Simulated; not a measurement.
**C on Al(110): change of the work function**

Wanted: Δφ(θ) for C/Al(110), starting from the longbridge site.

Program: an electronic-structure code. Level of theory: plane-wave DFT, PBE, built-in PAW, in the first sound run; inputs show where later runs differ. Results are calculated unless marked as measured.

## (1) The structure

The cell holds 5 atoms: 5 Al. Cell: a = 4.050 Å, b = 2.864 Å, c = 23.728 Å, α = 90.0°, β = 90.0°, γ = 90.0°. Vacuum lies along c.

## (2) The clean slab

The bare slab comes first, as the zero from which every change is counted. The two lowest layers are held at bulk places and the upper ones relax. The dipole correction removes the false field that a one-sided slab makes across the periodic vacuum, so each face gets a flat vacuum level of its own.

Contents of input.yaml:

```yaml
crystal:
  lattice:
    - [4.05, 0.0, 0.0]
    - [0.0, 2.8637824638, 0.0]
    - [0.0, 0.0, 23.7275649276]
  atoms:
    - { symbol: Al, position: [0.0, 0.0, 0.3793056737] }
    - { symbol: Al, position: [0.5, 0.5, 0.4396528368] }
    - { symbol: Al, position: [0.0, 0.0, 0.5] }
    - { symbol: Al, position: [0.5, 0.5, 0.5603471632] }
    - { symbol: Al, position: [0.0, 0.0, 0.6206943263] }
kpoints:
  mp_grid: { grid: [8, 10, 1] }
hamiltonian:
  xc: pbe
scf:
  occupations: { method: fermi_dirac, width: 0.1 }
  convergence: { dr2_threshold: 1.0e-08 }
efield:
  axis: 3
  dipole_correction: true
  ramp_position: 0.97
  ramp_width: 0.06
relax:
  f_tol: 0.02
  max_steps: 60
  constraints: [{ sites: [0, 1] }]
output:
  write_potential: true
  write_density: true
  volumetric_format: npy
```

The run is started by

```console
> dft run input.yaml --threads 4 --pin off --max-ram 6144MiB --backend cpu --events-out ev --progress --plain --runs-dir out
```

Numbers of over 12 decimals in the logs are rounded to 6 here.

What it wrote:

```text
Engine: dft, aarch64-unknown-linux-gnu
Pseudopotentials: kind: paw
Pseudopotential: Al, paw, valence charge 3, recommended cutoff 420 eV (normal), Al.paw
Functional definition: PBE
  parameter kappa = 0.804
  parameter beta = 0.066725
  exchange = pbe_x(kappa = kappa, mu = beta*pi^2/3)
  correlation = pbe_c(beta = beta)
Crystal: 5 atoms, lattice volume = 275.200 Å³
Basis set: ecut = 420 eV, 5383 PW (Γ), exchange–correlation on 60×40×320 points (8 copies of the dense FFT grid, shifted against one another)
Bands: 13, of which v1, the nominal top of the filled ones, is band 8 counted from 1 (7 counted from 0)
Symmetry: 4 space group operations
k-points: 30 of 80
Non-local potential: Al, projectors of the file, l = 0: 2, l = 1: 2, l = 2: 1
PAW form: soft (Blöchl's): semilocal exchange-correlation on the pseudo side does not see the compensation charge
PAW one-centre angular grid: Al, 110 points (default); XC on 64 Gauss nodes
Initial density: superposition of atomic densities (neutral atoms: chi_scale 0, normalization atom), corrected by the library's trained network
Initial wavefunctions: pseudopotential atomic-orbital guess
Functional: x = pbe(κ = 0.804, μ = 0.219515), c = pbe(β = 0.066725)
SCF iter   1: F=—  HF=-2686.120360 eV  |F-HF|=—  |Δ(HF+E_count)|=         —  Δρ=1.03e-3  dr2=5.06e-3  ethr=1.77e-3  p=0.000 e·Å  D=8.51e-15 V/Å  ΔV_dip=-0.00 eV  dr2_dipole=9.03e-11  V_vac-E_F(+/−)=3.92/3.92 eV  ⟨swp⟩=8.9  Hψ=3210  notcnv=0
efield: sawtooth ramp at fractional position 0.9700 (set: `efield.ramp_position`, or a place that a band, a saddle search or an elastic batch's reference lends), width 0.0600; the density the first Hamiltonian is built on has a dipole p = 0.000 e·Å; the dipole correction subtracts the counter field D = 8.51e-15 V/Å, which shifts the + side's vacuum level by -0.00 eV against the − side's; the planar-averaged density in the ramp window peaks in size at 5.3e-6 e/Å³
preconditioner: auto → LDOS  [metal: Δε(μ)=0.036 eV  Ē_g=6.210 eV  σ=0.100 eV  W_gap=0.09  n_scr=22 (ndim 8)  ℏωp=8.7 eV  f_vac=0.557  D(μ)=2.53/eV (n_scr^D=8)  β→1.0]
SCF iter   2: F=—  HF=-2686.120757 eV  |F-HF|=—  |Δ(HF+E_count)|=   3.98e-4  Δρ=2.65e-4  dr2=3.50e-4  ethr=3.37e-5  p=0.000 e·Å  D=1.17e-5 V/Å  ΔV_dip=-0.00 eV  dr2_dipole=5.25e-12  V_vac-E_F(+/−)=3.98/3.98 eV  ⟨swp⟩=2.4  Hψ=909  notcnv=0
SCF iter   3: F=—  HF=-2686.120885 eV  |F-HF|=—  |Δ(HF+E_count)|=   1.27e-4  Δρ=7.90e-5  dr2=3.11e-5  ethr=2.34e-6  p=0.000 e·Å  D=4.50e-6 V/Å  ΔV_dip=-0.00 eV  dr2_dipole=3.13e-11  V_vac-E_F(+/−)=3.99/3.99 eV  ⟨swp⟩=2.5  Hψ=681  notcnv=0
SCF iter   4: F=—  HF=-2686.120982 eV  |F-HF|=—  |Δ(HF+E_count)|=   9.73e-5  Δρ=2.01e-5  dr2=1.89e-6  ethr=2.07e-7  p=0.000 e·Å  D=7.17e-7 V/Å  ΔV_dip=-0.00 eV  dr2_dipole=1.03e-11  V_vac-E_F(+/−)=3.98/3.98 eV  ⟨swp⟩=2.6  Hψ=662  notcnv=0
SCF iter   5: F=—  HF=-2686.120991 eV  |F-HF|=—  |Δ(HF+E_count)|=   9.33e-6  Δρ=5.24e-6  dr2=1.43e-7  ethr=1.26e-8  p=0.000 e·Å  D=1.89e-7 V/Å  ΔV_dip=-0.00 eV  dr2_dipole=4.85e-13  V_vac-E_F(+/−)=3.99/3.99 eV  ⟨swp⟩=2.6  Hψ=642  notcnv=0
SCF iter   6: F=-2686.120991 eV  HF=-2686.120991 eV  |F-HF|=1.02e-8  |Δ(HF+E_count)|=   2.37e-7  Δρ=9.00e-7  dr2=5.63e-9  ethr=6.67e-11  p=-0.000 e·Å  D=-3.85e-8 V/Å  ΔV_dip=0.00 eV  dr2_dipole=1.56e-13  V_vac-E_F(+/−)=3.99/3.99 eV  ⟨swp⟩=7.9  Hψ=2832  notcnv=0
SCF 1 converged in 6 iterations: F = -2686.120991 eV  dr2 = 5.63e-9
  greatest PAW one-centre occupation: 0.484 electrons in one spin orbital (limit 2), on the Al atom at site 0 (counted from 0), in its partial waves of l = 0
relax step   1: F+E_penalty+E_count = -2686.12099146 eV  Δ(F+E_penalty+E_count) = +0.000e0 eV  max|allowed force component| = 2.224e-1 eV/Å  Δτ_max = 0.0000 Å  (6 SCF iters, accepted)
Initial density: handed on by an earlier stage of this run
Initial wavefunctions: those handed on with the density
iter 1 solved again at ethr=5.03e-5 eV; its pass at ethr=3.10e-3 eV (dr2=7.55e-3 eV) is discarded
SCF iter   1: F=—  HF=-2686.134088 eV  |F-HF|=—  |Δ(HF+E_count)|=         —  Δρ=1.00e-3  dr2=9.92e-3  ethr=5.03e-5  p=-0.000 e·Å  D=-4.09e-8 V/Å  ΔV_dip=0.00 eV  dr2_dipole=5.54e-5  V_vac-E_F(+/−)=4.01/4.01 eV  ⟨swp⟩=2.4  Hψ=2332  notcnv=0
efield: sawtooth ramp at fractional position 0.9700 (set: `efield.ramp_position`, or a place that a band, a saddle search or an elastic batch's reference lends), width 0.0600; the density the first Hamiltonian is built on has a dipole p = -0.000 e·Å; the dipole correction subtracts the counter field D = -4.09e-8 V/Å, which shifts the + side's vacuum level by +0.00 eV against the − side's; the planar-averaged density in the ramp window peaks in size at 6.0e-8 e/Å³
eigensolver tolerance schedule calibrated: the retry pair's looser diagonalisation under-reported the residual by θ = 0.24 (0.13/decade); ethr = c·dr2/N_el runs at the constant in force after the calibration composes with the one it found (an armed cap, an earlier calibration), c = 5.6e-2
preconditioner: auto → LDOS  [metal: Δε(μ)=0.046 eV  Ē_g=6.256 eV  σ=0.100 eV  W_gap=0.11  n_scr=22 (ndim 8)  ℏωp=8.7 eV  f_vac=0.561  D(μ)=2.44/eV (n_scr^D=8)  β→1.0]
SCF iter   2: F=—  HF=-2686.132290 eV  |F-HF|=—  |Δ(HF+E_count)|=   1.80e-3  Δρ=4.77e-4  dr2=1.52e-3  ethr=3.70e-5  p=0.001 e·Å  D=8.03e-4 V/Å  ΔV_dip=-0.02 eV  dr2_dipole=6.26e-6  V_vac-E_F(+/−)=3.97/3.99 eV  ⟨swp⟩=2.3  Hψ=659  notcnv=0
SCF iter   3: F=—  HF=-2686.132244 eV  |F-HF|=—  |Δ(HF+E_count)|=   4.56e-5  Δρ=9.00e-5  dr2=6.88e-5  ethr=5.68e-6  p=-0.000 e·Å  D=-2.07e-4 V/Å  ΔV_dip=0.00 eV  dr2_dipole=1.23e-6  V_vac-E_F(+/−)=4.00/3.99 eV  ⟨swp⟩=2.1  Hψ=647  notcnv=0
SCF iter   4: F=—  HF=-2686.132351 eV  |F-HF|=—  |Δ(HF+E_count)|=   1.06e-4  Δρ=1.97e-5  dr2=2.40e-6  ethr=2.57e-7  p=-0.000 e·Å  D=-1.62e-4 V/Å  ΔV_dip=0.00 eV  dr2_dipole=2.43e-7  V_vac-E_F(+/−)=4.00/3.99 eV  ⟨swp⟩=2.2  Hψ=659  notcnv=0
SCF iter   5: F=—  HF=-2686.132359 eV  |F-HF|=—  |Δ(HF+E_count)|=   8.47e-6  Δρ=4.75e-6  dr2=1.39e-7  ethr=8.95e-9  p=-0.000 e·Å  D=-2.08e-4 V/Å  ΔV_dip=0.00 eV  dr2_dipole=7.13e-9  V_vac-E_F(+/−)=4.00/3.99 eV  ⟨swp⟩=2.7  Hψ=686  notcnv=0
SCF iter   6: F=—  HF=-2686.132359 eV  |F-HF|=—  |Δ(HF+E_count)|=   8.33e-8  Δρ=1.46e-6  dr2=1.43e-8  ethr=3.73e-11  p=-0.000 e·Å  D=-2.13e-4 V/Å  ΔV_dip=0.01 eV  dr2_dipole=2.72e-10  V_vac-E_F(+/−)=4.00/3.99 eV  ⟨swp⟩=10.1  Hψ=2723  notcnv=0
SCF iter   7: F=-2686.132359 eV  HF=-2686.132359 eV  |F-HF|=2.96e-9  |Δ(HF+E_count)|=   3.93e-8  Δρ=2.75e-7  dr2=2.85e-10  ethr=3.73e-11  p=-0.000 e·Å  D=-2.15e-4 V/Å  ΔV_dip=0.01 eV  dr2_dipole=1.17e-11  V_vac-E_F(+/−)=4.00/3.99 eV  ⟨swp⟩=9.1  Hψ=2400  notcnv=0
SCF 2 converged in 7 iterations: F = -2686.132359 eV  dr2 = 2.85e-10
relax step   2: F+E_penalty+E_count = -2686.13235942 eV  Δ(F+E_penalty+E_count) = -1.137e-2 eV  max|allowed force component| = 5.198e-2 eV/Å  Δτ_max = 0.0966 Å  (7 SCF iters, accepted)
SCF iter   1: F=—  HF=-2686.132749 eV  |F-HF|=—  |Δ(HF+E_count)|=         —  Δρ=2.18e-4  dr2=6.63e-4  ethr=1.63e-5  p=-0.000 e·Å  D=-2.15e-4 V/Å  ΔV_dip=0.01 eV  dr2_dipole=6.07e-6  V_vac-E_F(+/−)=4.00/3.99 eV  ⟨swp⟩=2.0  Hψ=1260  notcnv=0
efield: sawtooth ramp at fractional position 0.9700 (set: `efield.ramp_position`, or a place that a band, a saddle search or an elastic batch's reference lends), width 0.0600; the density the first Hamiltonian is built on has a dipole p = -0.000 e·Å; the dipole correction subtracts the counter field D = -2.15e-4 V/Å, which shifts the + side's vacuum level by +0.01 eV against the − side's; the planar-averaged density in the ramp window peaks in size at 4.4e-8 e/Å³
preconditioner: auto → LDOS  [metal: Δε(μ)=0.042 eV  Ē_g=6.244 eV  σ=0.100 eV  W_gap=0.11  n_scr=22 (ndim 8)  ℏωp=8.7 eV  f_vac=0.559  D(μ)=2.43/eV (n_scr^D=8)  β→1.0]
SCF iter   2: F=—  HF=-2686.132604 eV  |F-HF|=—  |Δ(HF+E_count)|=   1.45e-4  Δρ=1.00e-4  dr2=6.41e-5  ethr=4.42e-6  p=-0.000 e·Å  D=-2.57e-4 V/Å  ΔV_dip=0.01 eV  dr2_dipole=5.03e-7  V_vac-E_F(+/−)=4.00/3.99 eV  ⟨swp⟩=2.6  Hψ=824  notcnv=0
SCF iter   3: F=—  HF=-2686.132729 eV  |F-HF|=—  |Δ(HF+E_count)|=   1.26e-4  Δρ=2.11e-5  dr2=5.35e-6  ethr=4.27e-7  p=-0.000 e·Å  D=-1.19e-4 V/Å  ΔV_dip=0.00 eV  dr2_dipole=4.51e-7  V_vac-E_F(+/−)=4.00/3.99 eV  ⟨swp⟩=2.4  Hψ=618  notcnv=0
SCF iter   4: F=—  HF=-2686.132737 eV  |F-HF|=—  |Δ(HF+E_count)|=   8.19e-6  Δρ=4.92e-6  dr2=2.79e-7  ethr=3.57e-8  p=-0.000 e·Å  D=-1.40e-4 V/Å  ΔV_dip=0.00 eV  dr2_dipole=3.34e-9  V_vac-E_F(+/−)=4.00/3.99 eV  ⟨swp⟩=2.3  Hψ=637  notcnv=0
SCF iter   5: F=-2686.132738 eV  HF=-2686.132738 eV  |F-HF|=1.76e-8  |Δ(HF+E_count)|=   7.77e-8  Δρ=1.23e-6  dr2=6.58e-9  ethr=6.67e-11  p=-0.000 e·Å  D=-1.19e-4 V/Å  ΔV_dip=0.00 eV  dr2_dipole=7.75e-12  V_vac-E_F(+/−)=3.99/3.99 eV  ⟨swp⟩=8.2  Hψ=2887  notcnv=0
SCF 3 converged in 5 iterations: F = -2686.132738 eV  dr2 = 6.58e-9
relax step   3: F+E_penalty+E_count = -2686.13273755 eV  Δ(F+E_penalty+E_count) = -3.781e-4 eV  max|allowed force component| = 1.131e-2 eV/Å  Δτ_max = 0.0135 Å  (5 SCF iters, accepted)
NSCF: frozen V_eff on 30 k-points
the band table was solved once a step of the walk had ended and its energy, with any forces and stress, was formed, with the checks that follow a solve (3656 applications of the Hamiltonian). They found nothing against the state; the energy, forces and stress were not computed again (output.eigenvalues in the input reference)
WARN: The output density's exchange-correlation potential varies sharply where the density is thin. Do not read a vacuum level from v_tot or v_xc, or from such a field of the output density. On a cell that repeats whose density bears no net charge and no dipole along the vacuum's axis use v_es (v_loc + v_h of the components); under efield.dipole_correction with no amplitude use v_es + v_field, which holds any externa [...]
SCF converged after 5 iterations
Free energy (F): -2686.132738 eV
Harris-Foulkes:  -2686.132738 eV  (|F-HF|=1.76e-8)
Internal energy: -2686.055265 eV  (E = F + TS)
E sigma→0 (E₀):  -2686.094001 eV
Entropy (-TS):   -0.077473 eV (-15.495 meV/atom)
Fermi energy:    -0.324241 eV
Dipole field:    D = -0.000116 V/Å  (p = -0.000176 e·Å, saw-weighted, corrected)
Work function:   Φ+ = 3.9949 eV   Φ− = 3.9922 eV
Levels:          The Fermi level and band energies are counted from a zero that moves with the ramp; work functions are not
--- Per-component energies (eV) ---
  E_band       = -67.037371
  E_kinetic    = 106.992727
  E_local      = -3316.049869  (includes V_loc(G=0)·N_el)
  E_nonlocal   = 52.541009
  E_hartree    = 1623.450359
  E_xc         = -194.584552
  E_vxc        = -139.262450  (∫ρ·V_xc dr)
  E_paw        = -2336.476095  (= ΣΔE_a)
  E_vpaw       = -18.159634  (= ΣTr[D̂ρ^β])
  E_aug_tail   = -0.000011  (compensation charges beyond the density's cutoff)
  E_efield     = 0.000000  (sawtooth field / dipole correction)
  E_vefield    = -0.000037  (∫n·V_field dr)
  E_ewald      = 1378.071166
  E_smearing   = -0.077473  (= −TS)
  E_closure    = -0.000000  (closes the sum)
  Σ components = -2686.132738   (vs F -2686.132738, Δ=0.00e0)
--- Forces (eV/Å), atoms counted from 1 ---
  atom   1  Al     0.00000000     0.00000000     0.17191758
  atom   2  Al     0.00000000     0.00000000    -0.17258226
  atom   3  Al     0.00000000     0.00000000     0.01131119
  atom   4  Al     0.00000000     0.00000000    -0.00776656
  atom   5  Al     0.00000000     0.00000000    -0.00286376
  max |Σ_I F_I| component: 1.62e-5 eV/Å
--- Band table (eV; the first three rows and the last of 30) ---
  k-point 0: bands = [... 4 lower, -2.8147, -1.4319, -1.2153, -1.0817, 0.3482, 1.3723, 1.7080, 3.0230, ... 1 higher]
  k-point 1: bands = [... 4 lower, -2.6498, -1.2646, -1.0505, -0.9199, 0.5134, 1.5375, 1.8516, 2.8769, ... 1 higher]
  k-point 2: bands = [... 4 lower, -2.1548, -0.8722, -0.5560, -0.4821, 0.4493, 0.9403, 1.7353, 2.0325, ... 1 higher]
  k-point 29: bands = [... 4 lower, -3.0322, -3.0114, -2.8411, -1.7330, -1.0960, -0.0187, 0.3412, 0.5050, ... 1 higher]
--- Relaxed structure (3 steps of the walk, 3 accepted, 0 SCFs on fresh bases) ---
  F+E_penalty+E_count = -2686.13273755 eV   max|allowed force component| = 1.131e-2 eV/Å
  atoms:
    - { symbol: Al, position: [0.0, 0.0, 0.3793056737] }
    - { symbol: Al, position: [0.5, 0.5, 0.4396528368] }
    - { symbol: Al, position: [0.0, 0.0, 0.498766] }
    - { symbol: Al, position: [0.5, 0.5, 0.560974] }
    - { symbol: Al, position: [0.0, 0.0, 0.616776] }
```

Wall time 13 s (4 threads of Arm Neoverse N1, shared host); peak memory 0.5 GiB; 51 s of CPU time.

Relaxation path:

```csv
step,energy less that of the first step (eV),largest force component (eV/Å)
1,0.0000,0.2224
2,-0.0114,0.0520
3,-0.0117,0.0113
```

The run keeps the 4 symmetry operations that it works with, so distortions that break them were not tested.

The atoms that moved most (Å):

```csv
atom,dx,dy,dz,length
Al5,0.000,0.000,-0.093,0.093
Al3,0.000,0.000,-0.029,0.029
Al4,0.000,0.000,0.015,0.015
```

Numbers from this step:

* energy at zero smearing: -2686.0940 eV
* work function, upper face: 3.995 eV
* dipole along the normal: -1.76e-4 e·Å

Running mean over 1.432 Å of the planar mean; the ramp of the sawtooth is left out. The electron's electrostatic potential energy less the Fermi level by z:

```csv
z (Å),electron's electrostatic potential energy less the Fermi level (eV)
3,3.99
4,3.99
5,3.99
6,3.95
7,3.59
8,0.664
9,-3.65
10,-4.67
11,-4.82
12,-4.64
13,-4.67
14,-4.99
15,-2.40
16,2.24
17,3.82
18,3.98
19,3.99
20,3.99
```

The relaxation took 3 steps and lowered the energy by 0.012 eV; the largest force on the free atoms ends at 0.011 eV/Å.

The work function of the upper face is 3.99 eV.

[end of part 1 of 5]

[Logs are printed without paths, hosts, clocks, repeated set-up lines and the standing remarks that a program may print on its own settings, such as how far it seeks lower states.]

[Hosts, paths, dates, database ids (printed as entryN), source tags and the programs' standing remarks are cut or masked in the printed files.]

[Maps of the electrostatic potential energy from the program leave out the sawtooth potential of an applied field or a dipole correction, so their vacuum need not be flat; planar profiles and work functions include it.]
